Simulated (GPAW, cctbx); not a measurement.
## (KCl)3(SnTe)3: what bonding does to one electron reflection, worked out

(KCl)3(SnTe)3, P4/mmm (no. 123), a = 4.5151 Å, b = 4.5151 Å, c = 19.6116 Å, α = 90.00°, β = 90.00°, γ = 90.00°.

| atom | mult. | x | y | z |
| --- | --- | --- | --- | --- |
| Te1 | 2 | 0 | 0 | 0.3403 |
| Te2 | 1 | 1/2 | 1/2 | 1/2 |
| Sn1 | 2 | 1/2 | 1/2 | 0.3405 |
| Sn2 | 1 | 0 | 0 | 1/2 |
| K1 | 2 | 0 | 0 | 0.8406 |
| K2 | 1 | 1/2 | 1/2 | 0 |
| Cl1 | 2 | 1/2 | 1/2 | 0.8369 |
| Cl2 | 1 | 0 | 0 | 0 |

The cell is a (KCl)3(SnTe)3 superlattice along [001] of the rock-salt type, started at the mean lattice constant and relaxed freely, with no substrate.

A DFT run (GPAW, PBE, 450 eV, 6×6×2 k-points (along the axes of the calculation cell), Fermi–Dirac width 0.1 eV) gives the static X-ray structure factor of 001 as 137.040 e for the conventional cell; superposed free atoms give 137.115 e. **Problem.** Find the Fourier component V of the crystal potential and the two-beam extinction distance at 200 kV in both cases.

**1. Geometry**

The cell volume is Ω = 399.80 Å³ and d(001) = 19.6116 Å, so g = 1/d = 0.0510 Å⁻¹.

**2. The nuclei**

Electrons feel nuclei as well as electrons, so the nuclear charges are summed with the same phases.

Phase sums Σ exp(2πi h·x), turned so that the total is real and positive: Te +2.075, Sn +2.077, K -2.078, Cl -2.039. Then F_Z = 52 × (+2.075) + 50 × (+2.077) + 19 × (-2.078) + 17 × (-2.039) = 137.60 e. The electron term has the same sign for this reflection.

**3. Mott–Bethe**

Poisson's equation, term by term, gives V = (e/4πε₀)(F_Z − F)/(πΩg²), with e/4πε₀ = 14.3996 V Å.

The prefactor is 14.3996 × 19.6116²/(π × 399.80) = 4.40941 V per electron. Free atoms: (137.60 − 137.115) × 4.40941 = 2.132 V. Crystal: (137.60 − 137.040) × 4.40941 = 2.463 V. F changes by -0.05 % and V by +15.5 %: the same 0.08 e is measured against F_Z − F = 0.5 e in place of F = 137.1 e.

**4. Extinction distance**

In the two-beam case ξ = 1/(λU) with U = 2γm₀eV/h², that is ξ = 150.41 V Å²/(γλV).

At 200 kV, λ = 0.02508 Å and γ = 1.3914. Free atoms: ξ = 2022 Å. Crystal: ξ = 1750 Å. The thickness fringes go as sin²(πt/ξ), so the two patterns slip by a quarter of a period when t|1/ξ₁ − 1/ξ₀| = 1/4, at t ≈ 326 nm. Thermal motion, absorption and many-beam coupling, left out here, change a real pattern.

**5. Answer**

V(001) is 2.46 V against 2.13 V, and ξ is 1750 against 2022 Å. Limits: static atoms, two beams.

Measured cost of the runs behind these results (KSnTeCl), on shared hosts:

| program | run | level | atoms | k-mesh | cutoff | hardware | wall time |
| --- | --- | --- | --- | --- | --- | --- | --- |
| GPAW | relaxation | PBE | 12 | 5×5×2 | 570 eV | 4 MPI ranks of Arm Neoverse V1 | 13 min |
| GPAW | SCF and density | PBE | 12 | 6×6×2 | 450 eV | 4 MPI ranks of Arm Neoverse V1 | 91 s |
| cctbx | structure factors | – | – | – | – | 1 thread of Arm Neoverse V1 | 0.52 s |

Each time is that of one step. Some steps read the files of earlier runs, which need not all be listed here.
